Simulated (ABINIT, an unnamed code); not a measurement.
# Electronic permittivity along the stacking axis and equivalent oxide thickness of layered 1T-SnO₂, from the polarisability of one sheet

## Problem

Tin dioxide normally crystallises in the rutile structure. The crystal considered here is a hypothetical layered form, space group P-3m1, built of 1T sheets: a plane of tin between two planes of oxygen.

Someone who wants to use a few such sheets as an insulator between two electrodes needs a permittivity. A calculation on one free sheet doesn't supply it directly, because a permittivity refers to a volume and a single sheet has no thickness of its own. What the calculation does give is the dipole that one cell acquires per unit of field along the normal. The atoms are held fixed, so only the electrons respond.

| quantity | symbol | value | unit | origin |
| --- | --- | --- | --- | --- |
| dipole of a cell per unit field along the normal, free 1T-SnO₂ monolayer, atoms held, small fields | $\alpha_a$ | 0.1483 | e Å²/V | computed [1] |
| area of its cell | $A_a$ | 8.954 | Å² | computed [1] |
| volume of the crystal's cell | $V$ | 39.06 | Å³ | computed [2] |
| its in-plane lattice constant | $a$ | 3.181 | Å | computed [2] |
| sheets in that cell | $n$ | 1 | – | from the cell |
| sheets in the film | $N$ | 5 | – | chosen condition |
| relative permittivity of SiO₂ in the definition of the equivalent oxide thickness | $\varepsilon_{ox}$ | 3.9 | – | convention |
| computed permittivity along the axis | $\varepsilon_{zz}^{ref}$ | 3.065 | – | computed [2] |

[1] Computed: unnamed code, plane-wave DFT, PBE-D3(BJ), unnamed-code PAW; response to a field along the normal, atoms held.

[2] Computed: ABINIT 10.8.3, DFT LDA, scalar-relativistic, plane waves, PseudoDojo norm-conserving pseudopotentials.

Constants: $\varepsilon_0$ = 8.8542×10⁻¹² F/m; $e$ = 1.6022×10⁻¹⁹ C.

1. Find the permittivity along the stacking axis in terms of the polarisability of one sheet and the spacing between neighbouring sheets. Explain why adding up the polarisabilities as $1+\ell/d$, with $\ell=\alpha_a/\varepsilon_0A_a$, is wrong for this direction.
2. Evaluate it for the layered crystal.
3. Find the equivalent oxide thickness of a film of five sheets, counting the electronic response only.
4. Find the screening length that the crystal's own computed permittivity implies, and judge how sharply the comparison tests the rule.

## Solution

### The field common to all sheets

With no free charge between neighbouring sheets, the displacement $D$ along the axis is the same everywhere in the stack. A uniformly polarised sheet is a double layer of charge and makes no field outside itself. Each sheet therefore feels the field it would feel alone in vacuum, $F_0=D/\varepsilon_0$.

Two approximations enter here. The first is that the polarisation is uniform in the plane of each sheet. In reality it varies with the period of the lattice, but by Laplace's equation the outside field of that variation dies off as $e^{-Gz}$ with $G=4\pi/\sqrt3a$, over about a seventh of the lattice constant. The second is that a sheet in the crystal responds as a free one does, which neglects any overlap of electrons between neighbours and any change in the shape of a sheet.

For small fields each cell then carries the dipole $\alpha_aF_0$, and the polarisation of the stack is

$$P=\frac{\alpha_aF_0}{A_a d}.$$

The mean field is

$$E=\frac{D-P}{\varepsilon_0}=F_0\left(1-\frac{\ell}{d}\right),\qquad \ell=\frac{\alpha_a}{\varepsilon_0A_a},$$

so that

$$\varepsilon_{zz}=\frac{D}{\varepsilon_0E}=\frac{1}{1-\ell/d}.$$

The length $\ell$ is the thickness of vacuum whose voltage drop one sheet removes. The sum $1+\ell/d$ would hold if all sheets shared $E$ instead of $D$. That is the case for fields in the plane, where the in-plane polarisability takes the place of $\alpha_a$. The two forms agree only when $\ell\ll d$.

### From one sheet to the crystal

The vacuum permittivity in units suited to this problem is

$$\tilde\varepsilon_0=\frac{8.8542\times10^{-12}}{1.6022\times10^{-19}}\times10^{-10}=0.005526\ \frac{e}{\text{V Å}},$$

where the factor $10^{-10}$ turns metres into ångströms. The screening length is

$$\ell=\frac{0.1483}{0.005526\times8.954}=2.997\ \text{Å}.$$

The crystal's cell holds one sheet and has a hexagonal base, so the spacing is its volume divided by the area of that base:

$$d=\frac{V}{n\,a^2\sqrt3/2}=\frac{39.06}{3.181^2\times\sqrt3/2}=4.457\ \text{Å}.$$

The screened share of the spacing and the permittivity follow:

$$\frac{\ell}{d}=\frac{2.997}{4.457}=0.6724,\qquad \varepsilon_{zz}=\frac{1}{1-0.6724}=3.05.$$

The sum $1+\ell/d$ would have given only about 1.7.

### Equivalent oxide thickness of five sheets

The equivalent oxide thickness is the thickness of SiO₂ with the same capacitance per area. For a film of thickness $Nd$ it is $\varepsilon_{ox}Nd/\varepsilon_{zz}$, or

$$\text{EOT}=\varepsilon_{ox}N(d-\ell)=3.9\times5\times(4.457-2.997)\ \text{Å}=28.5\ \text{Å}=2.85\ \text{nm}.$$

This is more than the film's actual thickness of about 2.2 nm, but the comparison with SiO₂ is uneven. The conventional 3.9 is a low-frequency value and includes the motion of the ions, while the value for the film doesn't. Tin and oxygen carry opposite charges and can move against each other along the axis, so at low frequency $\varepsilon_{zz}$ is larger (roughly 4.1 in the full calculation for the crystal) and the equivalent thickness smaller. For a capacitor at ordinary frequencies, 2.85 nm is thus an upper estimate within this model.

The formula also gives each outer face half a normal gap. Every further ångström of empty space at the electrodes adds 3.9 Å to the equivalent thickness.

### The screening length inside the crystal

The crystal's permittivity was also computed directly, as the response of the bulk with local fields included, in the local density approximation (LDA). Solving the rule for the length gives

$$\ell_{bulk}=d\left(1-\frac{1}{\varepsilon_{zz}^{ref}}\right)=4.457\times\left(1-\frac{1}{3.065}\right)=3.003\ \text{Å}.$$

| quantity | model | reference value | unit | model less reference |
| --- | --- | --- | --- | --- |
| permittivity along the stacking axis; reference: response of the bulk crystal with local fields | 3.05 | 3.06 (a) | – | −0.010 (−0.3 %) |
| screening length; reference: implied by the crystal | 2.997 | 3.003 (a) | Å | −0.0060 (−0.2 %) |

(a) Full calculation, as in [2].

The estimates lie below the references by 0.3 % in the permittivity and 0.2 % in the length. This is agreement, and closer than the inputs warrant. The free sheet was computed with PBE-D3(BJ), and its cell area of 8.954 Å² is about 2 % larger than the crystal's $V/d=8.76$ Å². If the dipole per cell stayed the same on going to the smaller area, $\ell$ would rise by about 2 %.

The effect on the permittivity is larger, since

$$\frac{\partial\ln\varepsilon_{zz}}{\partial\ln\ell}=\varepsilon_{zz}-1\approx2.$$

The permittivity would then rise by four to five per cent. The dipole itself may well change with the area and offset part of this, so the last few tenths of a per cent carry no information.

The spacing isn't tested at all, because estimate and reference share it. An error of 1 % in $d$ would move $\varepsilon_{zz}$ by about 2 % and the equivalent oxide thickness by about 3 %, and a computed spacing of weakly bound sheets can be wrong by a few per cent.

### What the agreement says about layered SnO₂

As far as this comparison can tell, stacking changes the electronic response of a sheet along the normal by no more than a few per cent. Whatever overlap there is between the oxygen planes that face each other across the gap, it has little effect on how the electrons shift along the axis. To that accuracy the layered crystal behaves as a series of separate polarisable sheets and vacuum gaps. The rule would fail for sheets that share electrons across the gap, through bonding or charge transfer, because the polarisability of a free sheet would then no longer describe a sheet in the stack.

Measured cost of this study's runs, whether or not they are used above (SnO2, 3 atoms), on shared hosts:

| program | run | level | k-mesh | cutoff | hardware | runs | wall time |
| --- | --- | --- | --- | --- | --- | --- | --- |
| unnamed code | cell relaxation | LDA | 9×9×6 | 979.6 eV | 4 threads of Intel Xeon Platinum 8375C at 2.90GHz (Ice Lake) | 1 | 13 s |
| unnamed code | SCF, bands and DOS | PBE-D3(BJ) | 18×18×1 | 420 eV | 2 threads of Arm Neoverse V2 | 2 | 21 to 22 s each |
| unnamed code | SCF and bands | PBE-D3(BJ) | 18×18×1 | 420 eV | 2 threads of Arm Neoverse V2 | 4 | 11 to 12 s each |
| unnamed code | relaxation of atoms | PBE-D3(BJ) | 12×12×1 | 420 eV | 2 threads of Arm Neoverse V2 | 2 | 8.8 to 8.9 s each |

Each time is that of one step. Some steps read the files of earlier runs, which need not all be listed here.
